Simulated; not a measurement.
## Cs2PbI2Cl2 (I4/mmm): the gap up the ladder of methods

What gap does each level of theory give for Cs2PbI2Cl2 (I4/mmm), and in what time?

Program: an electronic-structure code. Level of theory: density functionals, hybrids and G0W0, plane waves, PAW. Results are calculated unless marked as measured.

### 1. The structure

It takes space group I4/mmm (No. 139, tetragonal). Conventional cell: a = 5.768 Å, b = 5.768 Å, c = 19.486 Å, α = 90.00°, β = 90.00°, γ = 90.00°. Nearest to Cs lie 4 Cl at 3.86 Å and 5 I at 3.94 to 4.13 Å. Nearest to Pb lie 4 Cl at 2.88 Å and 2 I at 3.24 Å. Nearest to I lie 1 Pb at 3.24 Å and 5 Cs at 3.94 to 4.13 Å. Nearest to Cl lie 2 Pb at 2.88 Å and 4 Cs at 3.86 Å. Farther neighbours and most contacts between anions are not listed.

Coordinates:

```cif
data_structure
_symmetry_space_group_name_H-M 'P 1'
_symmetry_Int_Tables_number 1
_cell_length_a 10.5620
_cell_length_b 10.5620
_cell_length_c 10.5620
_cell_angle_alpha 148.309
_cell_angle_beta 148.309
_cell_angle_gamma 45.429
_cell_volume 324.12
loop_
_atom_site_label
_atom_site_type_symbol
_atom_site_fract_x
_atom_site_fract_y
_atom_site_fract_z
_atom_site_occupancy
Cs1 Cs 0.36865 0.36865 0.00000 1
Cs2 Cs 0.63135 0.63135 0.00000 1
Pb3 Pb 0.00000 0.00000 0.00000 1
I4 I 0.16633 0.16633 0.00000 1
I5 I 0.83367 0.83367 0.00000 1
Cl6 Cl 0.50000 0.00000 0.50000 1
Cl7 Cl 0.00000 0.50000 0.50000 1
```

The cell and positions are those that the Materials Project relaxed with its own functionals (PBE, PBE+U or r2SCAN), kept fixed. Spin-orbit coupling is left out unless a step names it.

The logs state that the PAW files were generated under PBE.

### 2. PBE on the 6×6×6 mesh

Levels along a band path and on the mesh show where this functional puts the band edges.

This step: DFT, PBE, plane waves, PAW; PAW set soft_1.

Input file input.yaml:

```yaml
crystal:
  lattice:
    - [-2.8838975, 2.8838975, 9.7428095]
    - [2.8838975, -2.8838975, 9.7428095]
    - [2.8838975, 2.8838975, -9.7428095]
  atoms:
    - { symbol: Cs, position: [0.368645, 0.368645, 0.0] }
    - { symbol: Cs, position: [0.631355, 0.631355, 0.0] }
    - { symbol: Pb, position: [0.0, 0.0, 0.0] }
    - { symbol: I, position: [0.166328, 0.166328, 0.0] }
    - { symbol: I, position: [0.833672, 0.833672, 0.0] }
    - { symbol: Cl, position: [0.5, 0.0, 0.5] }
    - { symbol: Cl, position: [0.0, 0.5, 0.5] }
kpoints:
  mp_grid: { grid: [6, 6, 6] }
  band_path:
    path:
      - [[0.0, 0.0, 0.0], [0.0, 0.0, 0.5], [0.25, 0.25, 0.25], [0.0, 0.5, 0.0], [0.0, 0.0, 0.0], [0.5, 0.5, -0.5], [0.27190439, 0.72809561, -0.27190439]]
      - [[-0.27190439, 0.27190439, 0.27190439], [0.0, 0.0, 0.0]]
      - [[0.0, 0.0, 0.5], [-0.04380879, 0.04380879, 0.5]]
      - [[0.5, 0.5, -0.04380879], [0.5, 0.5, -0.5]]
    npoints: 10
hamiltonian:
  xc: pbe
  pseudopotentials: { kind: paw, paw: { folder: soft_1 } }
scf:
  occupations: { method: fermi_dirac, width: 0.02 }
  n_extra_bands: 6
output:
  eigenvalues: true
  forces: true
  stress: true
  write_density: true
  write_potential: true
  elf: true
  volumetric_format: npy
```

Launch:

```sh
$ dft run input.yaml --threads 2 --pin off --max-ram 92160MiB --backend cuda --events-out ev --progress --plain --runs-dir out --devices 1 --max-vram 13GiB
```

Numbers of over 12 decimals in the logs are rounded to 6 here.

Log:

```text
basis.fft_grid_basis auto: the FFT boxes are laid along the combinations [[1, -1, 0], [0, 1, 0], [1, 0, 1]] of the cell's own vectors, 8.157, 10.562 and 5.768 Å long. The dense box has 60×72×40 points. Along the cell's own vectors, as sized, it would have 72×72×72, 2.16 times as many. Of the 16 symmetry operations that the crystal satisfies within crystal.symmetry.tolerance (time reversal apart; of a slab, those that [...]
scf.n_extra_bands = 6 over 40 filled bands (N_el = 80.0): the run solves 46 bands
GPUs: using 1 of 1 available (devices: 1).
Engine: dft, x86_64-unknown-linux-gnu
Pseudopotentials: kind: paw
Pseudopotential: Cs, paw, valence charge 9, recommended cutoff 420 eV (normal), soft_1/Cs.paw
Pseudopotential: Pb, paw, valence charge 14, recommended cutoff 420 eV (normal), soft_1/Pb.paw
Pseudopotential: I, paw, valence charge 17, recommended cutoff 420 eV (normal), soft_1/I.paw
Pseudopotential: Cl, paw, valence charge 7, recommended cutoff 420 eV (normal), soft_1/Cl.paw
Functional definition: PBE
  parameter kappa = 0.804
  parameter beta = 0.066725
  exchange = pbe_x(kappa = kappa, mu = beta*pi^2/3)
  correlation = pbe_c(beta = beta)
device memory: the entry about to start is reckoned to put 4.2 GiB on a device that reports 53.9 GiB free (of which the cap on the GPU budget leaves the run 13.0 GiB)
GPU FFT provider: cuFFT
GPU libraries: cuBLAS 13.8.2, cuFFT 12.4.0, cuSOLVER 12.3.4
Crystal: 7 atoms, lattice volume = 324.119 Å³
Basis set: ecut = 420 eV, 6401 PW (Γ), FFT grids on a1−a2, a2, a1+a3, exchange–correlation on 120×144×80 points (8 copies of the dense FFT grid, shifted against one another)
Bands: 46, of which v1, the nominal top of the filled ones, is band 40 counted from 1 (39 counted from 0)
Symmetry: 16 space group operations
Space group: I4/mmm (ITA 139), of the structure as read, at distance tolerance 6.9e-5 Å
k-points: 30 of 216
Non-local potential: Cs, projectors of the file, l = 0: 3, l = 1: 2, l = 2: 2, l = 3: 2
Non-local potential: Pb, projectors of the file, l = 0: 2, l = 1: 2, l = 2: 2, l = 3: 1
Non-local potential: I, projectors of the file, l = 0: 2, l = 1: 2, l = 2: 2, l = 3: 1
Non-local potential: Cl, projectors of the file, l = 0: 2, l = 1: 2, l = 2: 1
PAW form: soft (Blöchl's): semilocal exchange-correlation on the pseudo side does not see the compensation charge
PAW one-centre angular grid: Cs, 194 points (default); XC on 64 Gauss nodes
PAW one-centre angular grid: Pb, 590 points (default); XC on 64 Gauss nodes
PAW one-centre angular grid: I, 590 points (default); XC on 64 Gauss nodes
PAW one-centre angular grid: Cl, 110 points (default); XC on 64 Gauss nodes
Initial density: superposition of atomic densities (chi_scale 0.1, normalization cell, long waves kept (reshape's long-wave potential 0.20 eV rms))
Initial wavefunctions: pseudopotential atomic-orbital guess
GPU buffer pool allocated for 172800 grid points (all kernels)
GPU transforms: local potential and band sums: pruned to the plane-wave sphere, on 60×72×40
Functional: x = pbe(κ = 0.804, μ = 0.219515), c = pbe(β = 0.066725)
SCF iter   1: F=—  HF=-40449.169064 eV  |F-HF|=—  |Δ(HF+E_count)|=         —  Δρ=2.63e-2  dr2=8.61e0  ethr=3.10e-3  ⟨swp⟩=13.4  Hψ=7445  notcnv=0
preconditioner: auto → Resta (q_TF=auto, 2.161 Å⁻¹)  ε∞=2.9  [insulator: Δε(μ)=1.118 eV  Ē_g=11.062 eV  σ=0.020 eV  W_gap=1.00  n_scr=50 (ndim 8)  ℏωp=15.4 eV  f_vac=0.073  D(μ)=0.00/eV (n_scr^D=0)  ε∞_Penn≈2.9]
SCF iter   2: F=—  HF=-40446.583827 eV  |F-HF|=—  |Δ(HF+E_count)|=    2.59e0  Δρ=1.11e-2  dr2=1.79e0  ethr=3.10e-3  ⟨swp⟩=5.6  Hψ=2748  notcnv=0  defer=50
SCF iter   3: F=—  HF=-40445.855379 eV  |F-HF|=—  |Δ(HF+E_count)|=   7.28e-1  Δρ=3.66e-3  dr2=1.32e-1  ethr=2.24e-3  ⟨swp⟩=6.3  Hψ=2984  notcnv=0  defer=53
SCF iter   4: F=—  HF=-40445.818488 eV  |F-HF|=—  |Δ(HF+E_count)|=   3.69e-2  Δρ=1.45e-3  dr2=9.54e-3  ethr=1.66e-4  ⟨swp⟩=6.1  Hψ=3000  notcnv=0  defer=54
SCF iter   5: F=—  HF=-40445.821021 eV  |F-HF|=—  |Δ(HF+E_count)|=   2.53e-3  Δρ=4.65e-4  dr2=1.19e-3  ethr=1.19e-5  ⟨swp⟩=4.7  Hψ=2962  notcnv=0  defer=55
SCF iter   6: F=—  HF=-40445.821136 eV  |F-HF|=—  |Δ(HF+E_count)|=   1.16e-4  Δρ=1.35e-4  dr2=9.03e-5  ethr=1.48e-6  ⟨swp⟩=2.6  Hψ=2867  notcnv=0  defer=53
SCF iter   7: F=—  HF=-40445.821394 eV  |F-HF|=—  |Δ(HF+E_count)|=   2.58e-4  Δρ=2.83e-5  dr2=5.91e-6  ethr=1.13e-7  ⟨swp⟩=2.1  Hψ=2140  notcnv=0  defer=52
SCF iter   8: F=—  HF=-40445.821406 eV  |F-HF|=—  |Δ(HF+E_count)|=   1.17e-5  Δρ=9.70e-6  dr2=5.53e-7  ethr=7.38e-9  ⟨swp⟩=2.1  Hψ=2026  notcnv=0  defer=52
SCF iter   9: F=-40445.821408 eV  HF=-40445.821408 eV  |F-HF|=3.01e-8  |Δ(HF+E_count)|=   1.74e-6  Δρ=2.47e-6  dr2=1.93e-8  ethr=1.25e-10  ⟨swp⟩=27.4  Hψ=14495  notcnv=0
SCF 1 converged in 9 iterations: F = -40445.821408 eV  dr2 = 1.93e-8
[...]
device memory: the entry about to start is reckoned to put 3.3 GiB on a device that reports 50.3 GiB free (of which the cap on the GPU budget leaves the run 13.0 GiB)
NSCF: frozen V_eff on 94 k-points
SCF converged after 9 iterations
Free energy (F): -40445.821408 eV
Harris-Foulkes:  -40445.821408 eV  (|F-HF|=3.01e-8)
Internal energy: -40445.821408 eV  (E = F + TS)
E sigma→0 (E₀):  -40445.821408 eV
Fermi energy:    4.117609 eV
--- Per-component energies (eV) ---
  E_band       = -1114.746021
  E_kinetic    = 1201.449068
  E_local      = -7939.356329  (includes V_loc(G=0)·N_el)
  E_nonlocal   = 644.638401
  E_hartree    = 3395.777659
  E_xc         = -997.320115
  E_vxc        = -869.817738  (∫ρ·V_xc dr)
  E_paw        = -31397.299260  (= ΣΔE_a)
  E_vpaw       = -943.211839  (= ΣTr[D̂ρ^β])
  E_aug_tail   = -0.004810  (compensation charges beyond the density's cutoff)
  E_ewald      = -5353.706020
  E_smearing   = -0.000000  (= −TS)
  E_closure    = -0.000000  (closes the sum)
  Σ components = -40445.821408   (vs F -40445.821408, Δ=0.00e0)
--- Forces (eV/Å), atoms counted from 1 ---
  atom   1  Cs    -0.00000000    -0.00000000    -0.00501477
  atom   2  Cs    -0.00000000    -0.00000000     0.00501477
  atom   3  Pb    -0.00000000    -0.00000000     0.00000000
  atom   4  I      0.00000000     0.00000000    -0.00633090
  atom   5  I      0.00000000     0.00000000     0.00633090
  atom   6  Cl     0.00000000     0.00000000     0.00000000
  atom   7  Cl    -0.00000000     0.00000000    -0.00000000
  max |Σ_I F_I| component: 3.47e-18 eV/Å
--- Stress (GPa, compression-positive) ---
       -0.050313       0.000000       0.000000
        0.000000      -0.050313      -0.000000
       -0.000000       0.000000      -0.009669
  P = ⅓ Tr σ = -0.0368 GPa (-0.368 kbar)
--- Band table (eV; the first three rows and the last of 30) ---
  k-point 0: bands = [... 36 lower, 2.1644, 2.1906, 2.3739, 2.3739, 6.8385, 7.1144, 7.8393, 7.9631, ... 2 higher]
  k-point 1: bands = [... 36 lower, 2.1216, 2.1354, 2.3361, 2.3522, 6.9323, 7.3818, 7.7276, 7.7594, ... 2 higher]
  k-point 2: bands = [... 36 lower, 2.0780, 2.2079, 2.2596, 2.5726, 6.2640, 6.2683, 6.5618, 8.2700, ... 2 higher]
  k-point 29: bands = [... 36 lower, 2.1969, 2.3367, 2.3367, 2.4712, 6.6489, 7.4733, 7.5605, 7.6410, ... 2 higher]
```

Run time: 13 s. Hardware: 1 × NVIDIA H100 80GB HBM3 (shared by 6 runs) with 2 threads of AMD EPYC 7R13 (Zen 3), shared host; peak memory 1.3 GiB; 18 s of CPU time.

This step gave:

```
pressure             : -0.03677 GPa
filled bands         : 40
gap                  : 2.518 eV
valence top at       : X
conduction bottom at : X
least direct gap     : 2.518 eV
```

Over mesh and path the gap is 2.518 eV, direct, at k = (0.000, 0.000, 0.500).

### 3. PBE+SOC on the 6×6×6 mesh

This run has two-component orbitals with spin-orbit coupling.

This step: DFT, PBE with spin-orbit coupling, plane waves, PAW; PAW set soft_1.

Input file input.yaml:

```yaml
crystal:
  lattice:
    - [-2.8838975, 2.8838975, 9.7428095]
    - [2.8838975, -2.8838975, 9.7428095]
    - [2.8838975, 2.8838975, -9.7428095]
  atoms:
    - { symbol: Cs, position: [0.368645, 0.368645, 0.0] }
    - { symbol: Cs, position: [0.631355, 0.631355, 0.0] }
    - { symbol: Pb, position: [0.0, 0.0, 0.0] }
    - { symbol: I, position: [0.166328, 0.166328, 0.0] }
    - { symbol: I, position: [0.833672, 0.833672, 0.0] }
    - { symbol: Cl, position: [0.5, 0.0, 0.5] }
    - { symbol: Cl, position: [0.0, 0.5, 0.5] }
kpoints:
  mp_grid: { grid: [6, 6, 6] }
  band_path:
    path:
      - [0.0, 0.0, 0.0]
      - [0.0, 0.0, 0.5]
      - [0.25, 0.25, 0.25]
      - [0.0, 0.5, 0.0]
      - [0.5, 0.5, -0.5]
      - [0.27190439, 0.72809561, -0.27190439]
      - [-0.27190439, 0.27190439, 0.27190439]
      - [-0.04380879, 0.04380879, 0.5]
    npoints: 1
hamiltonian:
  xc: pbe
  pseudopotentials: { kind: paw_fr, paw: { folder: soft_1 } }
scf:
  occupations: { method: fixed }
  n_extra_bands: 12
magnetization:
  noncollinear: true
  spin_orbit: true
output:
  eigenvalues: true
  forces: true
  stress: true
```

Log:

```text
[...]
GPUs: using 1 of 1 available (devices: 1).
[...]
non-collinear run that drives no moment, with spin-orbit: no starting moment large enough to seed its density (crystal.atoms[].spin), no starting occupations that ask for one, no magnetisation constraint and no magnetic field, so the semilocal B_xc is pinned to zero
[...]
GPU FFT provider: cuFFT
GPU libraries: cuBLAS 13.8.2, cuFFT 12.4.0, cuSOLVER 12.3.4
Crystal: 7 atoms, lattice volume = 324.119 Å³
Basis set: ecut = 420 eV, 6401 PW (Γ), FFT grids on a1+a3, a2+a3, a3, exchange–correlation on 80×80×144 points (8 copies of the dense FFT grid, shifted against one another)
Bands: 92, of which v1, the nominal top of the filled ones, is band 80 counted from 1 (79 counted from 0)
Symmetry: 16 space group operations + 16 with time reversal
[...]
k-points: 30 of 216
[...]
atom   3  Pb     0.00000000    -0.00000000     0.00000000
  atom   4  I      0.00000000     0.00000000    -0.01160815
  atom   5  I      0.00000000     0.00000000     0.01160815
  atom   6  Cl     0.00000000     0.00000000     0.00000000
  atom   7  Cl     0.00000000     0.00000000     0.00000000
  max |Σ_I F_I| component: 1.73e-18 eV/Å
--- Stress (GPa, compression-positive) ---
       -0.038301       0.000000       0.000000
        0.000000      -0.038301      -0.000000
        0.000000       0.000000      -0.056093
  P = ⅓ Tr σ = -0.0442 GPa (-0.442 kbar)
--- Band table (eV; the first three rows and the last of 30) ---
  k-point 0: bands = [... 76 lower, 2.4273, 2.4273, 2.6461, 2.6461, 6.6803, 6.6803, 6.8256, 6.8256, ... 8 higher]
  k-point 1: bands = [... 76 lower, 2.4425, 2.4425, 2.5643, 2.5643, 6.3718, 6.3718, 7.3667, 7.3667, ... 8 higher]
  k-point 2: bands = [... 76 lower, 2.3941, 2.3941, 2.7124, 2.7124, 5.4117, 5.4117, 6.7019, 6.7019, ... 8 higher]
  k-point 29: bands = [... 76 lower, 2.6111, 2.6111, 2.7040, 2.7040, 6.3688, 6.3688, 7.4316, 7.4316, ... 8 higher]
[key lines of the parts left out:]
SCF converged after 9 iterations
Magnetization: |M| = 0.0000 μB,  M = (+0.0000, +0.0000, +0.0000) μB
Free energy (F): -40498.939491 eV
Fermi energy:    2.967281 eV
```

Wall time 18 s (1 × NVIDIA H100 80GB HBM3 (shared by 6 runs) with 2 threads); peak memory 1.3 GiB.

This step gave:

- pressure: -0.04423 GPa
- gap: 1.656 eV
- valence top at: X
- conduction bottom at: X
- least direct gap: 1.656 eV

Over mesh and listed points the gap is 1.656 eV, direct, at k = (0.000, 0.000, 0.500). PBE+SOC against PBE: 1.656 − 2.518 = −0.862 eV, with the same mesh, set of files (read in its fully relativistic form for the spin-orbit run) and cutoff, and both edges at the same k points. The spin-orbit run sees mesh and listed points alone, so its gap is an upper bound: the coupling can move an edge off these points, and the change over the zone, its sign included where it is small, is not known.

### 4. r2SCAN on the 6×6×6 mesh

r2SCAN is a meta-GGA: it depends on the kinetic-energy density as well as on the density and its gradient.

This step: DFT, r2SCAN, plane waves, PAW; PAW set soft_1.

input.yaml: that of step 3 with these lines changed.

```diff
@@ -27,10 +27,7 @@
 hamiltonian:
-  xc: pbe
-  pseudopotentials: { kind: paw_fr, paw: { folder: soft_1 } }
+  xc: r2scan
+  pseudopotentials: { kind: paw, paw: { folder: soft_1 } }
 scf:
   occupations: { method: fixed }
-  n_extra_bands: 12
-magnetization:
-  noncollinear: true
-  spin_orbit: true
+  n_extra_bands: 6
 output:
```

Log:

```text
[...]
GPUs: using 1 of 1 available (devices: 1).
[...]
GPU FFT provider: cuFFT
GPU libraries: cuBLAS 13.8.2, cuFFT 12.4.0, cuSOLVER 12.3.4
Crystal: 7 atoms, lattice volume = 324.119 Å³
Basis set: ecut = 500 eV, 8259 PW (Γ), FFT grids on a1+a3, a2+a3, a3, exchange–correlation on 180×180×320 points (64 copies of the dense FFT grid, shifted against one another)
[...]
k-point 0: bands = [... 36 lower, 1.8314, 1.8909, 2.0423, 2.0423, 7.1104, 7.2482, 7.9300, 8.1133, ... 2 higher]
  k-point 1: bands = [... 36 lower, 1.7901, 1.8012, 2.0045, 2.0508, 7.0605, 7.6607, 7.8849, 7.9311, ... 2 higher]
  k-point 2: bands = [... 36 lower, 1.7419, 1.8776, 1.9286, 2.2970, 6.3860, 6.4018, 6.6838, 8.5658, ... 2 higher]
  k-point 29: bands = [... 36 lower, 1.8635, 2.0057, 2.0057, 2.1776, 6.8229, 7.5696, 7.8441, 7.8623, ... 2 higher]
[key lines of the parts left out:]
SCF converged after 9 iterations
Free energy (F): -40529.924131 eV
Fermi energy:    2.595011 eV
P = ⅓ Tr σ = -0.5810 GPa (-5.810 kbar)
```

Run time: 18 s. Hardware: 1 × NVIDIA H100 80GB HBM3 (shared by 6 runs) with 2 threads; peak memory 1.5 GiB.

Numbers from this step:

```yaml
pressure: -0.5810 GPa
gap: 2.901 eV
valence_top_at: X
conduction_bottom_at: X
least_direct_gap: 2.901 eV
```

Over mesh and listed points the gap is 2.901 eV, direct, at k = (0.000, 0.000, 0.500). r2SCAN against PBE: 2.901 − 2.518 = +0.383 eV. The runs also differ in plane-wave cutoff (420 eV and 500 eV), so how much of this comes from the functional alone is not known.

### 5. HSE06 on the 4×4×4 mesh

HSE06 mixes in a quarter of exact exchange at short range.

This step: DFT, HSE06, plane waves, PAW; PAW set soft_1.

input.yaml: that of step 4 with these lines changed.

```diff
@@ -14,3 +14,3 @@
 kpoints:
-  mp_grid: { grid: [6, 6, 6] }
+  mp_grid: { grid: [4, 4, 4] }
   band_path:
@@ -27,3 +27,3 @@
 hamiltonian:
-  xc: r2scan
+  xc: hse06
   pseudopotentials: { kind: paw, paw: { folder: soft_1 } }
@@ -34,3 +34,5 @@
   eigenvalues: true
-  forces: true
-  stress: true
+  write_density: true
+  write_potential: true
+  elf: true
+  volumetric_format: npy
```

Log:

```text
[...]
GPUs: using 1 of 1 available (devices: 1).
[...]
davidson cushion auto → on  (no smearing: the cushion is to keep the highest requested band from converging to the state above it; pin scf.eigensolver.cushion to override)
[...]
GPU FFT provider: cuFFT
GPU libraries: cuBLAS 13.8.2, cuFFT 12.4.0, cuSOLVER 12.3.4
Crystal: 7 atoms, lattice volume = 324.119 Å³
Basis set: ecut = 420 eV, 6401 PW (Γ), FFT grids on a1−a2, a2, a1+a3
[...]
E sigma→0 (E₀):  -40470.191662 eV
Fermi energy:    2.344163 eV
[...]
--- Band table (eV; the first three rows and the last of 13) ---
  k-point 0: bands = [... 36 lower, 1.4378, 1.5688, 1.6600, 1.6600, 7.1168, 7.4031, 8.0976, 8.2659, ... 2 higher]
  k-point 1: bands = [... 36 lower, 1.3765, 1.4065, 1.5837, 1.8431, 7.0153, 7.3090, 7.3437, 8.1548, ... 2 higher]
  k-point 2: bands = [... 36 lower, 1.3175, 1.4884, 1.6281, 2.3442, 5.5991, 5.7033, 6.5999, 8.7880, ... 2 higher]
  k-point 12: bands = [... 36 lower, 1.4725, 1.6208, 1.6208, 1.8639, 6.9138, 7.7275, 7.8731, 7.9362, ... 2 higher]
[key lines of the parts left out:]
Free energy (F): -40470.191662 eV
```

It took 1.7 min on 1 × NVIDIA H100 80GB HBM3 (shared by 6 runs) with 2 threads; peak memory 2.8 GiB; 2.3 min of CPU time.

Numbers from this step:

| Property | Result |
| --- | --- |
| gap | 3.255 eV |
| valence top at | X |
| conduction bottom at | X |
| least direct gap | 3.255 eV |
| exact-exchange fraction | 0.25 |

Over mesh and listed points the gap is 3.255 eV, direct, at k = (0.000, 0.000, 0.500). HSE06 against PBE: 3.255 − 2.518 = +0.737 eV. The runs also differ in mesh (6×6×6 and 4×4×4), so how much of this comes from the functional alone is not known.

[end of part 1 of 2]

[Paths, hosts, dates, memory and timing lines, banners, echoed tables and standing remarks are left out of the program output.]

[Logs are printed without paths, hosts, clocks, repeated set-up lines and the standing remarks that a program may print on its own settings, such as how far it seeks lower states.]

[Runs of the session that timed out or met a known fault of the program may be left out.]

[Cells called generated may have been cut or substituted from an entry of the Crystallography Open Database or the Materials Project.]

[Hosts, paths, dates, database ids (printed as entryN), source tags and the programs' standing remarks are cut or masked in the printed files.]

[Where an RPA ε∞ is given, it is that of the G0W0 mesh and is not shown converged in it. Names of k-points follow the symmetry that the program found, which can be lower than the space group named. Band edges on a path are those of the sampled points; other points can move an edge, and change direct to indirect where valleys lie close.]

[Hybrid gaps are those of their k-mesh and are not shown converged in it.]
